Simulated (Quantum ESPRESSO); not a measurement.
# Li3SF (invented, antiperovskite type): deformation potentials from strained cells

Wanted: volume and shear deformation potentials of Li3SF (invented, antiperovskite type), with elastic constants from the same runs. The cell was relaxed beforehand at this level; its volume lies 36.8 % under that of the starting entry.

Method: DFT PBEsol, scalar-relativistic, plane waves, GBRV ultrasoft pseudopotentials, in Quantum ESPRESSO 7.5.

## (1) The starting structure

The structure is cubic, space group Pm-3m (No. 221). The conventional cell has a = 4.463 Å, b = 4.463 Å, c = 4.463 Å, α = 90.00°, β = 90.00°, γ = 90.00°. Nearest to F lie 12 Li at 3.16 Å. Nearest to S lie 6 Li at 2.23 Å. Li has 2 S at 2.23 Å nearest. Farther neighbours and most contacts between anions are not listed.

## (2) Ground state

The self-consistent density of the unstrained cell, on which its band runs build.

Input file scf.in:

```
&control
   calculation = 'scf'
   prefix = 'x'
   outdir = './tmp'
   pseudo_dir = './pseudo'
   tprnfor = .true.
   tstress = .true.
/
&system
   ibrav = 0
   nat = 5
   ntyp = 3
   ecutwfc = 45.0
   ecutrho = 270.0
   occupations = 'fixed'
   nbnd = 13
/
&electrons
   conv_thr = 1.0d-12
   mixing_beta = 0.7
   electron_maxstep = 100
/
ATOMIC_SPECIES
 F      18.9984  F.upf
 S      32.0600  S.upf
 Li      6.9400  Li.upf
CELL_PARAMETERS angstrom
     4.463079855    0.000000000    0.000000000
     0.000000000    4.463079855    0.000000000
     0.000000000    0.000000000    4.463079855
ATOMIC_POSITIONS crystal
 F      0.000000000   0.000000000   0.000000000
 S      0.500000000   0.500000000   0.500000000
 Li     0.500000000   0.500000000   0.000000000
 Li     0.500000000   0.000000000   0.500000000
 Li     0.000000000   0.500000000   0.500000000
K_POINTS automatic
 4 4 4 0 0 0
```

Run with:

```sh
$ OMP_NUM_THREADS=1 mpirun -n 4 pw.x -nk 4 -in scf.in > scf.out
```

What it wrote:

```text
Program PWSCF v.7.5

     This program is part of the open-source Quantum ESPRESSO suite
     for quantum simulation of materials; please cite
         "P. Giannozzi et al., J. Phys.:Condens. Matter 21 395502 (2009);
         "P. Giannozzi et al., J. Phys.:Condens. Matter 29 465901 (2017);
         "P. Giannozzi et al., J. Chem. Phys. 152 154105 (2020);
     in publications or presentations arising from this work. More details at

     Message from routine setup:
[...]
Total force =     0.000000     Total SCF correction =     0.000000

     Computing stress (Cartesian axis) and pressure

          total   stress  (Ry/bohr**3)                   (kbar)     P=       -0.08
  -0.00000054   0.00000000   0.00000000           -0.08        0.00        0.00
   0.00000000  -0.00000054   0.00000000            0.00       -0.08        0.00
   0.00000000   0.00000000  -0.00000054            0.00        0.00       -0.08

     Writing all to output data dir ./tmp/x.save/ :
     XML data file, charge density, pseudopotentials, collected wavefunctions

   JOB DONE.
[key lines of the parts left out:]
!    total energy              =    -116.01336736 Ry
convergence has been achieved in  17 iterations
```

Wall time 6 s (4 MPI ranks of Intel Xeon Platinum 8559C (Emerald Rapids), shared host); peak memory 0.11 GiB.

A gap read on the k-mesh alone can miss the band edges.

Numbers from this step:

| Item | Value |
| --- | --- |
| free energy | -1578.4423 eV |
| energy per atom | -315.6885 eV |
| volume per atom | 17.78 Å³ |
| pressure | -0.008 GPa |
| gap on the ground-state mesh | 3.898 eV |

At this level the gap is 3.90 eV on the k-mesh of the self-consistent run, which can miss the band edges.

## (3) Effective masses

Central differences along 13 directions give the curvature at each extremum. Two step lengths are used, which the caption names.

Input file bands.in:

```
&control
  verbosity = 'high'
   calculation = 'bands'
   prefix = 'x'
   outdir = './tmp'
   pseudo_dir = './pseudo'
/
&system
  nbnd = 22
   ibrav = 0
   nat = 5
   ntyp = 3
   ecutwfc = 45.0
   ecutrho = 270.0
   occupations = 'fixed'
/
&electrons
  diago_full_acc = .true.
  diago_thr_init = 1.0d-9
   conv_thr = 1.0d-12
   mixing_beta = 0.7
   electron_maxstep = 100
/
ATOMIC_SPECIES
 F      18.9984  F.upf
 S      32.0600  S.upf
 Li      6.9400  Li.upf
CELL_PARAMETERS angstrom
     4.463079855    0.000000000    0.000000000
     0.000000000    4.463079855    0.000000000
     0.000000000    0.000000000    4.463079855
ATOMIC_POSITIONS crystal
 F      0.000000000   0.000000000   0.000000000
 S      0.500000000   0.500000000   0.500000000
 Li     0.500000000   0.500000000   0.000000000
 Li     0.500000000   0.000000000   0.500000000
 Li     0.000000000   0.500000000   0.500000000
K_POINTS crystal
 159
   0.000000000  0.000000000  0.000000000 1
   0.005682570  0.000000000  0.000000000 1
   0.000000000  0.005682570  0.000000000 1
   0.000000000  0.000000000  0.005682570 1
   0.004018184  0.004018184  0.000000000 1
   0.004018184 -0.004018184  0.000000000 1
   0.004018184  0.000000000  0.004018184 1
   0.004018184  0.000000000 -0.004018184 1
      [... 151 more points cut here ...]
```

Run with:

```sh
$ OMP_NUM_THREADS=1 mpirun -n 4 pw.x -nk 4 -in bands.in > bands.out
```

What it wrote:

```text
[banner, memory and clock lines left out]
Program PWSCF v.7.5

     Atomic positions and unit cell read from directory:
     ./tmp/x.save/

     Message from routine setup:
     using ibrav=0 with symmetry is DISCOURAGED, use correct ibrav instead

     G-vector sticks info

     bravais-lattice index     =            0
     lattice parameter (alat)  =       8.4340  a.u.
     unit-cell volume          =     599.9300 (a.u.)^3
     number of atoms/cell      =            5
     number of atomic types    =            3
     number of electrons       =        22.00
[...]
k = 0.0000 0.0057 0.0000 (  3062 PWs)   bands (ev):

[...]
9.6105  10.2852  10.2852  10.2878  10.8596  10.8657

          k = 0.0000 0.0000 0.0057 (  3062 PWs)   bands (ev):

[...]
9.6105  10.2852  10.2852  10.2878  10.8596  10.8657

     [... levels at further points cut ...]
          k = 0.0328-0.5328-0.5328 (  3064 PWs)   bands (ev):

   -43.8489 -43.8479 -43.8473 -19.0959 -10.8147  -1.9610  -1.9557  -1.3840
    -0.8276  -0.4739  -0.4608   3.7292   6.9371   6.9540   7.4378   7.6488
     7.8253   9.3485  10.3849  12.8871  12.9026  13.5803

     XML data file, pseudopotentials, collected wavefunctions
```

Wall time 32 s (4 MPI ranks); peak memory 0.09 GiB; 2.1 min of CPU time.

Numbers from this step:

```yaml
gap: 3.898 eV
least_direct_gap_at_the_extrema: 4.082 eV
```

Principal masses from central differences at 0.008 and 0.03 1/Å; none where several bands meet, where no mass tensor could be fitted or where the gap at the point is too small for a parabola; 0.04 and 0.08 1/Å away from Γ, extrapolated to zero step, since the plane-wave count jumps with k. Band extrema:

```csv
band,point,k1,k2,k3,valleys in the zone,degeneracy,E - E_VBM (eV),direct gap there (eV),m1 (m_e),m2 (m_e),m3 (m_e),DOS mass of one valley (m_e),conductivity mass (m_e),non-parabolicity (1/eV)
conduction,Γ,0,0,0,1,1,3.898,4.082,0.514,0.514,0.514,0.514,0.514,-
conduction,M,0,-0.5,-0.5,3,1,4.141,4.141,0.485,0.485,0.8,0.573,0.559,-
valence,M,0,-0.5,-0.5,3,2,0,4.141,-,-,-,-,-,-
```

The refined gap is 3.898 eV, within a few meV of the value on the ground-state mesh.

## (4) Ground state of the strained cell: uniform, +1 %

Uniform scaling of the cell gives the volume potentials and the stiffness against it.

The cell differs from the one that the last finished run ended in (a 4.463 → 4.508 Å, b 4.463 → 4.508 Å, c 4.463 → 4.508 Å).

scf.in: that of step 2 with these lines changed.

```diff
@@ -18,3 +18,3 @@
 &electrons
-   conv_thr = 1.0d-12
+   conv_thr = 1.0d-10
    mixing_beta = 0.7
@@ -27,5 +27,5 @@
 CELL_PARAMETERS angstrom
-     4.463079855    0.000000000    0.000000000
-     0.000000000    4.463079855    0.000000000
-     0.000000000    0.000000000    4.463079855
+     4.507710654    0.000000000    0.000000000
+     0.000000000    4.507710654    0.000000000
+     0.000000000    0.000000000    4.507710654
 ATOMIC_POSITIONS crystal
```

Run with:

```sh
$ OMP_NUM_THREADS=1 mpirun -n 4 pw.x -nk 4 -in scf.in > scf.out
```

What it wrote:

```text
[banner, memory and clock lines left out]
Program PWSCF v.7.5

     Message from routine setup:
     using ibrav=0 with symmetry is DISCOURAGED, use correct ibrav instead

     G-vector sticks info

     bravais-lattice index     =            0
     lattice parameter (alat)  =       8.5183  a.u.
     unit-cell volume          =     618.1085 (a.u.)^3
     number of atoms/cell      =            5
     number of atomic types    =            3
     number of electrons       =        22.00
[...]
atom    5 type  3   force =     0.00000000    0.00000000    0.00000000

     Total force =     0.000000     Total SCF correction =     0.000000

     Computing stress (Cartesian axis) and pressure

          total   stress  (Ry/bohr**3)                   (kbar)     P=       -8.34
  -0.00005669   0.00000000   0.00000000           -8.34        0.00        0.00
   0.00000000  -0.00005669   0.00000000            0.00       -8.34        0.00
   0.00000000   0.00000000  -0.00005669            0.00        0.00       -8.34

     XML data file, charge density, pseudopotentials, collected wavefunctions
[key lines of the parts left out:]
!    total energy              =    -116.01284676 Ry
convergence has been achieved in  14 iterations
```

Elapsed: 5.5 s, on 4 MPI ranks; peak memory 0.16 GiB; 21 s of CPU time.

The run ends at a pressure of -0.83 GPa.

## (5) Strained cell: uniform, +1 %

The levels at the band extrema in this cell.

Input file bands.in:

```
&control
  verbosity = 'high'
   calculation = 'bands'
   prefix = 'x'
   outdir = './tmp'
   pseudo_dir = './pseudo'
/
&system
  nbnd = 19
   ibrav = 0
   nat = 5
   ntyp = 3
   ecutwfc = 45.0
   ecutrho = 270.0
   occupations = 'fixed'
/
&electrons
  diago_full_acc = .true.
  diago_thr_init = 1.0d-9
   conv_thr = 1.0d-10
   mixing_beta = 0.7
   electron_maxstep = 100
/
ATOMIC_SPECIES
 F      18.9984  F.upf
 S      32.0600  S.upf
 Li      6.9400  Li.upf
CELL_PARAMETERS angstrom
     4.507710654    0.000000000    0.000000000
     0.000000000    4.507710654    0.000000000
     0.000000000    0.000000000    4.507710654
ATOMIC_POSITIONS crystal
 F      0.000000000   0.000000000   0.000000000
 S      0.500000000   0.500000000   0.500000000
 Li     0.500000000   0.500000000   0.000000000
 Li     0.500000000   0.000000000   0.500000000
 Li     0.000000000   0.500000000   0.500000000
K_POINTS crystal
 7
   0.000000000  0.000000000  0.000000000 1
   0.000000000  0.500000000  0.500000000 1
   0.500000000  0.000000000  0.500000000 1
   0.500000000  0.500000000  0.000000000 1
   0.000000000  0.500000000  0.500000000 1
   0.500000000  0.000000000  0.500000000 1
   0.500000000  0.500000000  0.000000000 1
```

Run with:

```sh
$ OMP_NUM_THREADS=1 mpirun -n 4 pw.x -nk 4 -in bands.in > bands.out
```

What it wrote:

```text
[banner, memory and clock lines left out]
Program PWSCF v.7.5

     Atomic positions and unit cell read from directory:
     ./tmp/x.save/

     Message from routine setup:
     using ibrav=0 with symmetry is DISCOURAGED, use correct ibrav instead

     G-vector sticks info

     bravais-lattice index     =            0
     lattice parameter (alat)  =       8.5183  a.u.
     unit-cell volume          =     618.1085 (a.u.)^3
     number of atoms/cell      =            5
     number of atomic types    =            3
     number of electrons       =        22.00
[...]
7.2802   9.0931  10.1042

          k = 0.5000 0.0000 0.5000 (  3168 PWs)   bands (ev):

[...]
7.2802   9.0931  10.1042

          k = 0.5000 0.5000 0.0000 (  3168 PWs)   bands (ev):

[...]
7.2802   9.0931  10.1042

     [... levels at further points cut ...]
          k = 0.5000 0.5000 0.0000 (  3168 PWs)   bands (ev):

   -44.0602 -44.0600 -44.0600 -19.1792 -10.9204  -2.0484  -2.0484  -1.4983
    -0.9097  -0.5799  -0.5799   3.5555   6.9216   6.9216   7.2244   7.2244
     7.2802   9.0931  10.1042

     XML data file, pseudopotentials, collected wavefunctions
```

Run time: 2.9 s. Hardware: 4 MPI ranks; peak memory 0.16 GiB; 11 s of CPU time.

From the highest filled level of the list; bands 1 to 11 are filled. Levels at the listed points:

```csv
k1,k2,k3,band 9 (eV),band 10 (eV),band 11 (eV),band 12 (eV),band 13 (eV),band 14 (eV)
0,0,0,-0.1638,-0.1638,-0.1638,3.808,7.629,7.629
0,0.5,0.5,-0.3299,0,0,4.135,7.502,7.502
0.5,0,0.5,-0.3299,0,0,4.135,7.502,7.502
0.5,0.5,0,-0.3299,0,0,4.135,7.502,7.502
0,0.5,0.5,-0.3299,0,0,4.135,7.502,7.502
0.5,0,0.5,-0.3299,0,0,4.135,7.502,7.502
0.5,0.5,0,-0.3299,0,0,4.135,7.502,7.502
```

## (6) Ground state of the strained cell: uniform, -1 %

The same strain reversed: the difference of the two runs gives the linear term.

The cell differs from the one that the last finished run ended in (a 4.508 → 4.418 Å, b 4.508 → 4.418 Å, c 4.508 → 4.418 Å).

scf.in: that of step 4 with these lines changed.

```diff
@@ -27,5 +27,5 @@
 CELL_PARAMETERS angstrom
-     4.507710654    0.000000000    0.000000000
-     0.000000000    4.507710654    0.000000000
-     0.000000000    0.000000000    4.507710654
+     4.418449056    0.000000000    0.000000000
+     0.000000000    4.418449056    0.000000000
+     0.000000000    0.000000000    4.418449056
 ATOMIC_POSITIONS crystal
```

Run with:

```sh
$ OMP_NUM_THREADS=1 mpirun -n 4 pw.x -nk 4 -in scf.in > scf.out
```

What it wrote:

```text
[banner, memory and clock lines left out]
Program PWSCF v.7.5

     Message from routine setup:
     using ibrav=0 with symmetry is DISCOURAGED, use correct ibrav instead

     G-vector sticks info

     bravais-lattice index     =            0
     lattice parameter (alat)  =       8.3497  a.u.
     unit-cell volume          =     582.1115 (a.u.)^3
     number of atoms/cell      =            5
     number of atomic types    =            3
     number of electrons       =        22.00
[...]
atom    5 type  3   force =     0.00000000    0.00000000    0.00000000

     Total force =     0.000000     Total SCF correction =     0.000000

     Computing stress (Cartesian axis) and pressure

          total   stress  (Ry/bohr**3)                   (kbar)     P=        9.29
   0.00006317   0.00000000   0.00000000            9.29        0.00        0.00
   0.00000000   0.00006317   0.00000000            0.00        9.29        0.00
   0.00000000   0.00000000   0.00006317            0.00        0.00        9.29

     XML data file, charge density, pseudopotentials, collected wavefunctions
[key lines of the parts left out:]
!    total energy              =    -116.01281223 Ry
convergence has been achieved in  12 iterations
```

Elapsed: 4.7 s, on 4 MPI ranks; peak memory 0.16 GiB; 18 s of CPU time.

The run ends at a pressure of 0.93 GPa.

## (7) Strained cell: uniform, -1 %

bands.in: that of step 5 with these lines changed.

```diff
@@ -28,5 +28,5 @@
 CELL_PARAMETERS angstrom
-     4.507710654    0.000000000    0.000000000
-     0.000000000    4.507710654    0.000000000
-     0.000000000    0.000000000    4.507710654
+     4.418449056    0.000000000    0.000000000
+     0.000000000    4.418449056    0.000000000
+     0.000000000    0.000000000    4.418449056
 ATOMIC_POSITIONS crystal
```

Run with:

```sh
$ OMP_NUM_THREADS=1 mpirun -n 4 pw.x -nk 4 -in bands.in > bands.out
```

What it wrote:

```text
[banner, memory and clock lines left out]
Program PWSCF v.7.5

     Atomic positions and unit cell read from directory:
     ./tmp/x.save/

     Message from routine setup:
     using ibrav=0 with symmetry is DISCOURAGED, use correct ibrav instead

     G-vector sticks info

     bravais-lattice index     =            0
     lattice parameter (alat)  =       8.3497  a.u.
     unit-cell volume          =     582.1115 (a.u.)^3
     number of atoms/cell      =            5
     number of atomic types    =            3
     number of electrons       =        22.00
[...]
7.9078   9.5580  10.7550

          k = 0.5000 0.0000 0.5000 (  2968 PWs)   bands (ev):

[...]
7.9078   9.5580  10.7550

          k = 0.5000 0.5000 0.0000 (  2968 PWs)   bands (ev):

[...]
7.9078   9.5580  10.7550

     [... levels at further points cut ...]
          k = 0.5000 0.5000 0.0000 (  2968 PWs)   bands (ev):

   -43.6311 -43.6308 -43.6308 -19.0081 -10.7039  -1.8813  -1.8813  -1.2596
    -0.7311  -0.3208  -0.3208   3.8217   7.2935   7.2935   7.7590   7.7590
     7.9078   9.5580  10.7550

     XML data file, pseudopotentials, collected wavefunctions
```

Wall time 2.5 s (4 MPI ranks); peak memory 0.16 GiB.

From the highest filled level of the list; bands 1 to 11 are filled. Levels at the listed points:

```csv
k1,k2,k3,band 9 (eV),band 10 (eV),band 11 (eV),band 12 (eV),band 13 (eV),band 14 (eV)
0,0,0,-0.2079,-0.2079,-0.2079,3.989,7.85,7.85
0,0.5,0.5,-0.4103,0,0,4.143,7.614,7.614
0.5,0,0.5,-0.4103,0,0,4.143,7.614,7.614
0.5,0.5,0,-0.4103,0,0,4.143,7.614,7.614
0,0.5,0.5,-0.4103,0,0,4.143,7.614,7.614
0.5,0,0.5,-0.4103,0,0,4.143,7.614,7.614
0.5,0.5,0,-0.4103,0,0,4.143,7.614,7.614
```

## (8) Ground state of the strained cell: along z, +1 %

A stretch along z lowers the symmetry: it can split degenerate edges and shift valleys on the z axis against those on x and y.

The cell differs from the one that the last finished run ended in (a 4.418 → 4.463 Å, b 4.418 → 4.463 Å, c 4.418 → 4.508 Å).

scf.in: that of step 6 with these lines changed.

```diff
@@ -27,5 +27,5 @@
 CELL_PARAMETERS angstrom
-     4.418449056    0.000000000    0.000000000
-     0.000000000    4.418449056    0.000000000
-     0.000000000    0.000000000    4.418449056
+     4.463079855    0.000000000    0.000000000
+     0.000000000    4.463079855    0.000000000
+     0.000000000    0.000000000    4.507710654
 ATOMIC_POSITIONS crystal
```

Run with:

```sh
$ OMP_NUM_THREADS=1 mpirun -n 4 pw.x -nk 4 -in scf.in > scf.out
```

What it wrote:

```text
[banner, memory and clock lines left out]
Program PWSCF v.7.5

     Message from routine setup:
     using ibrav=0 with symmetry is DISCOURAGED, use correct ibrav instead

     G-vector sticks info

     bravais-lattice index     =            0
     lattice parameter (alat)  =       8.4340  a.u.
     unit-cell volume          =     605.9293 (a.u.)^3
     number of atoms/cell      =            5
     number of atomic types    =            3
     number of electrons       =        22.00
[...]
atom    5 type  3   force =     0.00000000    0.00000000    0.00000000

     Total force =     0.000000     Total SCF correction =     0.000000

     Computing stress (Cartesian axis) and pressure

          total   stress  (Ry/bohr**3)                   (kbar)     P=       -2.89
  -0.00000469   0.00000000   0.00000000           -0.69        0.00        0.00
   0.00000000  -0.00000469   0.00000000            0.00       -0.69        0.00
   0.00000000   0.00000000  -0.00004952            0.00        0.00       -7.28

     XML data file, charge density, pseudopotentials, collected wavefunctions
[key lines of the parts left out:]
!    total energy              =    -116.01321910 Ry
convergence has been achieved in  14 iterations
```

The job ended after 6.6 s (4 MPI ranks; peak memory 0.16 GiB; 26 s of CPU time).

The run ends at a pressure of -0.29 GPa.

## (9) Strained cell: along z, +1 %

bands.in: that of step 7 with these lines changed.

```diff
@@ -28,5 +28,5 @@
 CELL_PARAMETERS angstrom
-     4.418449056    0.000000000    0.000000000
-     0.000000000    4.418449056    0.000000000
-     0.000000000    0.000000000    4.418449056
+     4.463079855    0.000000000    0.000000000
+     0.000000000    4.463079855    0.000000000
+     0.000000000    0.000000000    4.507710654
 ATOMIC_POSITIONS crystal
```

Run with:

```sh
$ OMP_NUM_THREADS=1 mpirun -n 4 pw.x -nk 4 -in bands.in > bands.out
```

What it wrote:

```text
[banner, memory and clock lines left out]
Program PWSCF v.7.5

     Atomic positions and unit cell read from directory:
     ./tmp/x.save/

     Message from routine setup:
     using ibrav=0 with symmetry is DISCOURAGED, use correct ibrav instead

     G-vector sticks info

     bravais-lattice index     =            0
     lattice parameter (alat)  =       8.4340  a.u.
     unit-cell volume          =     605.9293 (a.u.)^3
     number of atoms/cell      =            5
     number of atomic types    =            3
     number of electrons       =        22.00
[...]
7.4957   9.2242  10.2938

          k = 0.5000 0.0000 0.4950 (  3096 PWs)   bands (ev):

[...]
7.4957   9.2242  10.2938

          k = 0.5000 0.5000 0.0000 (  3104 PWs)   bands (ev):

[...]
7.4616   9.2814  10.3705

     [... levels at further points cut ...]
          k = 0.5000 0.5000 0.0000 (  3104 PWs)   bands (ev):

   -43.9508 -43.9032 -43.9032 -19.1237 -10.8544  -1.9850  -1.9850  -1.4090
    -0.8555  -0.5012  -0.5012   3.6169   6.9961   6.9961   7.3990   7.3990
     7.4616   9.2814  10.3705

     XML data file, pseudopotentials, collected wavefunctions
```

Wall time 3 s (4 MPI ranks); peak memory 0.16 GiB.

From the highest filled level of the list; bands 1 to 11 are filled. Levels at the listed points:

```csv
k1,k2,k3,band 9 (eV),band 10 (eV),band 11 (eV),band 12 (eV),band 13 (eV),band 14 (eV)
0,0,0,-0.1827,-0.1827,-0.1753,3.865,7.648,7.753
0,0.5,0.5,-0.3559,-0.0013,0,4.149,7.535,7.588
0.5,0,0.5,-0.3559,-0.0013,0,4.149,7.535,7.588
0.5,0.5,0,-0.361,-0.0067,-0.0067,4.111,7.49,7.49
0,0.5,0.5,-0.3559,-0.0013,0,4.149,7.535,7.588
0.5,0,0.5,-0.3559,-0.0013,0,4.149,7.535,7.588
0.5,0.5,0,-0.361,-0.0067,-0.0067,4.111,7.49,7.49
```

(Continued in part 2 of 2.)

[Launcher and loader lines and one remark on files are left out of these logs.]

[Logs are printed without paths, hosts, clocks, repeated set-up lines and the standing remarks that a program may print on its own settings, such as how far it seeks lower states.]

[Hosts, paths, dates, database ids (printed as entryN), source tags and the programs' standing remarks are cut or masked in the printed files.]
